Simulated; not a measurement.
# Gate voltage at the highest density: 1T-HfS2 under 1T-ZrS2, AB

A layer charged from one gate needs a voltage that grows with the carrier density; the slope is e over the total capacitance.

**Method.** Plane waves with PAW datasets (the program's set soft_2), LDA; isolated slab, charged sheet 5 Å from the outer atoms behind model barriers, atoms held, Fermi-Dirac smearing of 0.05 eV. The voltage is that of the gate against the layer's Fermi level, from the uncharged case, which has a gap of 0.77 eV.

| run | added electrons (10¹³ per cm²) | gate voltage (V) |
| --- | --- | --- |
| run 1 | −1.00 | −1.11 |
| run 2 | −2.00 | −1.91 |
| run 3 | −4.00 | −3.47 |
| run 4 | −7.00 | −5.77 |
| run 5 | −11.00 | ? |

Q: Estimate the withheld value from the rows shown.

A least-squares line through the 4 rows shown has slope 0.7757 and intercept −0.3501; no row lies more than 0.02 V off it. The capacitance is 1.602/0.7757 = 2.07 µF/cm², against 1.77 µF/cm² for plates 5 Å apart in vacuum; it is the larger, as where the added charge has its centre outside the outer atoms (not examined here). The intercept is mostly the shift of the Fermi level from inside the gap to the band edge. At −11.00 it gives 0.7757 × (−11.00) + (−0.3501) = −8.88 V, beyond the rows fitted. Rounding and scatter of the rows alone allow about ±0.043 V there.

The run itself gives −8.83 V: a miss of +0.05 V, or 0.6 % of the value. The capacitance rises a little towards the highest density.

Caveats: The gates are model sheets, not atoms, and low densities sample few k-points. Spin-orbit coupling is left out, which changes the bands of elements this heavy.

Wall times in the study that this comes from, which may hold more runs than are used here (LDA, HfZrS4, 6 atoms, cutoff 420 eV), all on 4 threads of Arm Neoverse V2, shared host:

| run | charge | k-mesh | wall time |
| --- | --- | --- | --- |
| cell relaxation | 0 | 12×12×1 | 74 s |
| SCF, bands and DOS | 0 | 36×36×1 | 2.4 min |
| SCF | +0.011127 | 36×36×1 | 2.2 min |
| SCF | +0.022255 | 36×36×1 | 2.1 min |
| SCF | +0.04451 | 36×36×1 | 2.2 min |
| SCF | +0.077892 | 36×36×1 | 2.2 min |
| SCF | +0.122402 | 36×36×1 | 2 min |
| SCF, bands and DOS | -0.022255 | 36×36×1 | 2.3 min |
| SCF, bands and DOS | -0.066765 | 36×36×1 | 2.3 min |
